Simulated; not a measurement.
# KCrCl3 (P4mm): Hubbard U and Hund's J by constrained RPA

Wanted: the parameters of a Hubbard-Kanamori model for KCrCl3 (P4mm).

Method: non-magnetic LDA, then constrained RPA, plane waves, PAW.

## (1) The starting structure

It takes space group P4mm (No. 99, tetragonal). Conventional cell: a = 4.978 Å, b = 4.978 Å, c = 4.971 Å, α = 90.00°, β = 90.00°, γ = 90.00°. Nearest to K lie 12 Cl at 3.48 to 3.56 Å. Nearest to Cr lie 6 Cl at 2.49 Å. Cl has 2 Cr at 2.49 Å and 4 K at 3.48 to 3.56 Å nearest. Nearest to Cl lie 2 Cr at 2.49 Å and 4 K at 3.52 Å. Farther neighbours and most contacts between anions are not listed.

The cell and positions are those that the Materials Project relaxed with its own functionals (PBE, PBE+U or r2SCAN), kept fixed. The default PAW set here is soft_2. Its files were made with PBE.

## (2) LDA bands and orbital weights

This step: DFT, LDA, plane waves, PAW.

File input.yaml:

```yaml
crystal:
  lattice:
    - [0.0, 0.0, -4.97792]
    - [0.0, -4.97792, 0.0]
    - [-4.970616, 0.0, 0.0]
  atoms:
    - { symbol: K, position: [0.0, 0.0, 0.996758] }
    - { symbol: Cr, position: [0.5, 0.5, 0.48507] }
    - { symbol: Cl, position: [0.5, 0.0, 0.485365] }
    - { symbol: Cl, position: [0.5, 0.5, 0.985042] }
    - { symbol: Cl, position: [0.0, 0.5, 0.485365] }
kpoints:
  mp_grid: { grid: [8, 8, 8] }
  band_path:
    path:
      - [[0.0, 0.0, 0.0], [0.0, 0.5, 0.0], [0.5, 0.5, 0.0], [0.0, 0.0, 0.0], [0.0, 0.0, 0.5], [0.0, 0.5, 0.5], [0.5, 0.5, 0.5], [0.0, 0.0, 0.5]]
      - [[0.0, 0.5, 0.0], [0.0, 0.5, 0.5]]
      - [[0.5, 0.5, 0.0], [0.5, 0.5, 0.5]]
    npoints: 10
hamiltonian:
  xc: lda
scf:
  occupations: { method: gaussian, width: 0.08 }
  n_extra_bands: 19
  max_iter: 150
output:
  eigenvalues: true
  forces: true
  stress: true
  fatbands: true
  write_density: true
  write_potential: true
  elf: true
  volumetric_format: npy
```

The run is started by

```
$ dft run input.yaml --threads 4 --pin off --max-ram 9216MiB --backend cpu --events-out ev --progress --plain --runs-dir out
```

Numbers of over 12 decimals in the logs are rounded to 6 here.

The log of the run:

```text
scf.n_extra_bands = 19 over 22 filled bands (N_el = 44.0): the run solves 41 bands
Engine: dft, aarch64-unknown-linux-gnu
Pseudopotentials: kind: paw
Pseudopotential: K, paw, valence charge 9, recommended cutoff 420 eV (normal), K.paw
Pseudopotential: Cr, paw, valence charge 14, recommended cutoff 420 eV (normal), Cr.paw
Pseudopotential: Cl, paw, valence charge 7, recommended cutoff 420 eV (normal), Cl.paw
Functional definition: SPW92
  exchange = slater_x
  correlation = pw_c
Crystal: 5 atoms, lattice volume = 123.170 Å³
Basis set: ecut = 420 eV, 2469 PW (Γ)
Bands: 41, of which v1, the nominal top of the filled ones, is band 22 counted from 1 (21 counted from 0)
Symmetry: 8 space group operations
Space group: P4mm (ITA 99), of the structure as read, at distance tolerance 5.0e-5 Å
k-points: 75 of 512 (time reversal used)
Non-local potential: K, projectors of the file, l = 0: 3, l = 1: 2, l = 2: 2
Non-local potential: Cr, projectors of the file, l = 0: 3, l = 1: 2, l = 2: 3, l = 3: 1
Non-local potential: Cl, projectors of the file, l = 0: 2, l = 1: 2, l = 2: 2
PAW form: soft (Blöchl's): semilocal exchange-correlation on the pseudo side does not see the compensation charge
PAW frozen core: K, regenerated for the run's functional, and the local potential with it (the file was generated under x = pbe(κ = 0.804, μ = 0.219515), c = pbe(β = 0.066725))
PAW frozen core: Cr, regenerated for the run's functional, and the local potential with it (the file was generated under x = pbe(κ = 0.804, μ = 0.219515), c = pbe(β = 0.066725))
PAW frozen core: Cl, regenerated for the run's functional, and the local potential with it (the file was generated under x = pbe(κ = 0.804, μ = 0.219515), c = pbe(β = 0.066725))
PAW one-centre angular grid: K, 110 points (default); XC on 64 Gauss nodes
PAW one-centre angular grid: Cr, 590 points (default); XC on 64 Gauss nodes
PAW one-centre angular grid: Cl, 110 points (default); XC on 64 Gauss nodes
Initial density: superposition of atomic densities (neutral atoms: chi_scale 0, normalization atom), corrected by the library's trained network
Initial wavefunctions: pseudopotential atomic-orbital guess
Functional: x = slater, c = lda
SCF iter   1: F=—  HF=-7955.824707 eV  |F-HF|=—  |Δ(HF+E_count)|=         —  Δρ=1.35e-2  dr2=1.36e-1  ethr=1.77e-3  ⟨swp⟩=5.5  Hψ=13443  notcnv=0  defer=453
preconditioner: auto → LDOS  [metal: Δε(μ)=0.006 eV  Ē_g=13.793 eV  σ=0.080 eV  W_gap=0.05  n_scr=26 (ndim 8)  ℏωp=19.5 eV  f_vac=0.045  D(μ)=15.72/eV (n_scr^D=250)  β→1.0]
SCF iter   2: F=—  HF=-7955.800813 eV  |F-HF|=—  |Δ(HF+E_count)|=   2.39e-2  Δρ=7.03e-3  dr2=4.50e-2  ethr=3.10e-4  ⟨swp⟩=2.8  Hψ=5622  notcnv=0  defer=731
SCF iter   3: F=—  HF=-7955.795051 eV  |F-HF|=—  |Δ(HF+E_count)|=   5.76e-3  Δρ=3.21e-3  dr2=2.13e-2  ethr=1.02e-4  ⟨swp⟩=2.0  Hψ=2700  notcnv=0  defer=731
SCF iter   4: F=—  HF=-7955.798561 eV  |F-HF|=—  |Δ(HF+E_count)|=   3.51e-3  Δρ=7.35e-3  dr2=3.82e-2  ethr=4.83e-5  ⟨swp⟩=2.3  Hψ=2986  notcnv=0  defer=731  recentre
SCF iter   5: F=—  HF=-7955.792847 eV  |F-HF|=—  |Δ(HF+E_count)|=   5.71e-3  Δρ=2.81e-3  dr2=1.05e-2  ethr=4.83e-5  ⟨swp⟩=2.0  Hψ=2491  notcnv=0  defer=731
SCF iter   6: F=—  HF=-7955.791245 eV  |F-HF|=—  |Δ(HF+E_count)|=   1.60e-3  Δρ=1.12e-3  dr2=2.03e-3  ethr=2.40e-5  ⟨swp⟩=1.8  Hψ=2425  notcnv=0  defer=731
SCF iter   7: F=—  HF=-7955.790923 eV  |F-HF|=—  |Δ(HF+E_count)|=   3.22e-4  Δρ=1.25e-4  dr2=1.31e-5  ethr=4.61e-6  ⟨swp⟩=1.8  Hψ=2773  notcnv=0  defer=722
SCF iter   8: F=—  HF=-7955.790924 eV  |F-HF|=—  |Δ(HF+E_count)|=   4.46e-7  Δρ=3.30e-5  dr2=1.67e-6  ethr=2.97e-8  ⟨swp⟩=2.2  Hψ=4709  notcnv=0  defer=668
SCF iter   9: F=—  HF=-7955.790923 eV  |F-HF|=—  |Δ(HF+E_count)|=   2.88e-7  Δρ=1.23e-5  dr2=2.66e-7  ethr=3.80e-9  ⟨swp⟩=2.0  Hψ=3317  notcnv=0  defer=668
SCF iter  10: F=-7955.790923 eV  HF=-7955.790923 eV  |F-HF|=6.12e-8  |Δ(HF+E_count)|=   4.91e-8  Δρ=5.42e-6  dr2=6.95e-8  ethr=2.27e-10  ⟨swp⟩=14.5  Hψ=20362  notcnv=0
SCF 1 converged in 10 iterations: F = -7955.790923 eV  dr2 = 6.95e-8
  greatest PAW one-centre occupation: 1.000 electrons in one spin orbital (limit 2), on the Cr atom at site 1 (counted from 0), in its partial waves of l = 0
NSCF: frozen V_eff on 93 k-points
SCF converged after 10 iterations
Free energy (F): -7955.790923 eV
Harris-Foulkes:  -7955.790923 eV  (|F-HF|=6.12e-8)
Internal energy: -7955.741008 eV  (E = F + TS)
E sigma→0 (E₀):  -7955.765965 eV
Entropy (-TS):   -0.049916 eV (-9.983 meV/atom)
Fermi energy:    5.473080 eV
--- Per-component energies (eV) ---
  E_band       = -479.371057
  E_kinetic    = 1074.120077
  E_local      = -3614.927383  (includes V_loc(G=0)·N_el)
  E_nonlocal   = 192.345233
  E_hartree    = 1417.471610
  E_xc         = -584.397379
  E_vxc        = -699.243390  (∫ρ·V_xc dr)
  E_paw        = -3760.447666  (= ΣΔE_a)
  E_vpaw       = -266.604861  (= ΣTr[D̂ρ^β])
  E_aug_tail   = 0.000611  (compensation charges beyond the density's cutoff)
  E_ewald      = -2681.100209
  E_core_change = 1.194100  (= ΣΔE_core)
  E_smearing   = -0.049916  (= −TS)
  E_closure    = 0.000000  (closes the sum)
  Σ components = -7955.790923   (vs F -7955.790923, Δ=0.00e0)
--- Forces (eV/Å), atoms counted from 1 ---
  atom   1  K      0.00108182    -0.00000000    -0.00000000
  atom   2  Cr    -0.00751702    -0.00000000     0.00000000
  atom   3  Cl     0.00654719     0.00000000     0.00000000
  atom   4  Cl    -0.00659998    -0.00000000    -0.00000000
  atom   5  Cl     0.00654719     0.00000000     0.00000000
  max |Σ_I F_I| component: 5.92e-5 eV/Å
--- Stress (GPa, compression-positive) ---
       -8.006379       0.000000       0.000000
        0.000000      -7.974774       0.000000
        0.000000       0.000000      -7.974774
  P = ⅓ Tr σ = -7.9853 GPa (-79.853 kbar)
--- Band table (eV; the first three rows and the last of 75) ---
  k-point 0: bands = [... 18 lower, 2.2693, 2.2693, 4.7752, 4.7752, 4.7779, 5.2542, 5.2548, 7.6300, ... 15 higher]
  k-point 1: bands = [... 18 lower, 2.2191, 2.2191, 4.7819, 4.8978, 4.8978, 5.2554, 5.4313, 7.8820, ... 15 higher]
  k-point 2: bands = [... 18 lower, 2.1537, 2.1537, 4.7917, 5.1683, 5.1683, 5.2566, 5.7220, 8.5212, ... 15 higher]
  k-point 74: bands = [... 18 lower, 2.7112, 2.7112, 5.7690, 5.7699, 5.7699, 7.5199, 7.5306, 9.0865, ... 15 higher]
```

Elapsed: 23 s, on 4 threads of Arm Neoverse V1, shared host; peak memory 0.67 GiB; 90 s of CPU time.

This step gave:

| Quantity | Value |
| --- | --- |
| pressure | -7.985 GPa |

The electronic bands at the labelled points (eV, zero at the Fermi level):

| point | band 19 | band 20 | band 21 | band 22 | band 23 | band 24 | band 25 | band 26 |
| --- | --- | --- | --- | --- | --- | --- | --- | --- |
| Γ | -3.20 | -3.20 | -0.70 | -0.70 | -0.70 | -0.22 | -0.22 | 2.16 |
| halfway | -3.32 | -3.32 | -0.68 | -0.31 | -0.31 | -0.22 | 0.25 | 3.04 |
| X | -3.36 | -3.36 | -0.67 | -0.22 | 0.03 | 0.03 | 0.49 | 4.37 |
| halfway | -3.74 | -3.14 | -0.30 | 0.00 | 0.03 | 0.12 | 1.22 | 4.80 |
| M | -4.00 | -2.78 | 0.04 | 0.04 | 0.04 | 0.27 | 2.04 | 5.34 |
| halfway | -3.62 | -3.24 | -0.32 | -0.29 | -0.13 | -0.02 | 0.79 | 3.65 |
| Γ | -3.20 | -3.20 | -0.70 | -0.70 | -0.70 | -0.22 | -0.22 | 2.16 |
| halfway | -3.32 | -3.32 | -0.68 | -0.30 | -0.30 | -0.22 | 0.25 | 3.05 |
| Z | -3.36 | -3.36 | -0.67 | -0.21 | 0.04 | 0.04 | 0.49 | 4.37 |
| halfway | -3.73 | -3.14 | -0.29 | 0.00 | 0.04 | 0.13 | 1.22 | 4.80 |
| R | -4.00 | -2.78 | 0.04 | 0.04 | 0.04 | 0.27 | 2.05 | 5.34 |
| halfway | -3.17 | -2.77 | 0.14 | 0.14 | 0.28 | 0.97 | 2.05 | 4.22 |
| A | -2.76 | -2.76 | 0.30 | 0.30 | 0.30 | 2.05 | 2.06 | 3.61 |
| halfway | -3.27 | -3.06 | -0.11 | 0.12 | 0.15 | 0.75 | 1.38 | 4.48 |
| Z | -3.36 | -3.36 | -0.67 | -0.21 | 0.04 | 0.04 | 0.49 | 4.37 |
| jump to X | -3.36 | -3.36 | -0.67 | -0.22 | 0.03 | 0.03 | 0.49 | 4.37 |
| halfway | -3.73 | -3.14 | -0.29 | 0.00 | 0.04 | 0.12 | 1.23 | 4.80 |
| R | -4.00 | -2.78 | 0.04 | 0.04 | 0.04 | 0.27 | 2.05 | 5.34 |
| jump to M | -4.00 | -2.78 | 0.04 | 0.04 | 0.04 | 0.27 | 2.04 | 5.34 |
| halfway | -3.17 | -2.77 | 0.14 | 0.14 | 0.28 | 0.98 | 2.05 | 4.22 |
| A | -2.76 | -2.76 | 0.30 | 0.30 | 0.30 | 2.05 | 2.06 | 3.61 |

Of the projections kept (Cr 3d, Cl 3p), the largest for each band there; the rest of the weight can lie on other orbitals:

| point | band 19 | band 20 | band 21 | band 22 | band 23 | band 24 | band 25 | band 26 |
| --- | --- | --- | --- | --- | --- | --- | --- | --- |
| Γ | Cl 3p 0.99 | Cl 3p 0.99 | Cr 3d 0.98 | Cr 3d 0.98 | Cr 3d 0.98 | Cr 3d 0.91 | Cr 3d 0.91 | - |
| X | Cl 3p 0.99 | Cl 3p 0.99 | Cr 3d 0.99 | Cr 3d 0.92 | Cr 3d 0.87 | Cr 3d 0.87 | Cr 3d 0.73 | Cl 3p 0.11 |
| M | Cl 3p 0.98 | Cl 3p 1.00 | Cr 3d 0.88 | Cr 3d 0.88 | Cr 3d 0.85 | Cr 3d 0.86 | Cr 3d 0.68 | Cl 3p 0.07 |
| Γ | Cl 3p 0.99 | Cl 3p 0.99 | Cr 3d 0.98 | Cr 3d 0.98 | Cr 3d 0.98 | Cr 3d 0.91 | Cr 3d 0.91 | - |
| Z | Cl 3p 0.99 | Cl 3p 0.99 | Cr 3d 0.99 | Cr 3d 0.92 | Cr 3d 0.87 | Cr 3d 0.87 | Cr 3d 0.73 | Cl 3p 0.10 |
| R | Cl 3p 0.98 | Cl 3p 1.00 | Cr 3d 0.88 | Cr 3d 0.88 | Cr 3d 0.85 | Cr 3d 0.86 | Cr 3d 0.68 | Cl 3p 0.07 |

ELF in the ac plane at fractional y = 0.500, with atoms of Cr and Cl within 0.2 Å of it. It is the smooth field of the valence electrons, not physical close to the nuclei.

Ten even steps from '_' (0.01) to '@' (0.92), each cell a mean:
```
____..**@@@@**++%%@@%%==____
______--##@@%%%%@@%%++..____
==::____--**######++::__..--
%%##==......::::......::++%%
@@@@##--....----::....++%%@@
##%%%%++..==%%%%##::::##@@%%
==##%%++__++@@@@%%::::##%%**
##%%%%++..==##%%**..::##@@%%
@@@@##--....::::::....++%%@@
%%**--....::::::::......++##
--::__..==**%%%%##++::__..--
______--##@@%%%%@@%%**::____
____..**@@@@**==%%@@%%==____
```
Columns run along a (5.0 Å), rows up along c (5.0 Å). Atoms in or near the plane, at fractional coordinates: Cr at (0.50, 0.49), Cl at (0.50, 0.99), Cl at (0.00, 0.49).

Electrostatic potential energy in the ac plane at fractional y = 0.500, with atoms of Cr and Cl within 0.2 Å of it. With pseudopotentials it is smooth inside the atoms' cores, unlike the true potential.

Ten even steps from '0' (-49 eV) to '9' (10 eV), each cell a mean:
```
99998400169999
99999743589999
99999988899999
99999988899999
57899754689986
02788422368851
01687322258830
13798422368851
67999755689986
99999988899999
99999987899999
99999632489999
99998300169999
```
Columns run along a (5.0 Å; values clipped at the 3rd and 97th percentile), rows up along c (5.0 Å). Atoms in or near the plane, at fractional coordinates: Cr at (0.50, 0.49), Cl at (0.50, 0.99), Cl at (0.00, 0.49).

[end of part 1 of 2]

[Paths, hosts, dates, memory and timing lines, banners, echoed tables and standing remarks are left out of the program output.]

[Logs are printed without paths, hosts, clocks, repeated set-up lines and the standing remarks that a program may print on its own settings, such as how far it seeks lower states.]

[Runs of the session that timed out or met a known fault of the program may be left out.]

[Hosts, paths, dates, database ids (printed as entryN), source tags and the programs' standing remarks are cut or masked in the printed files.]
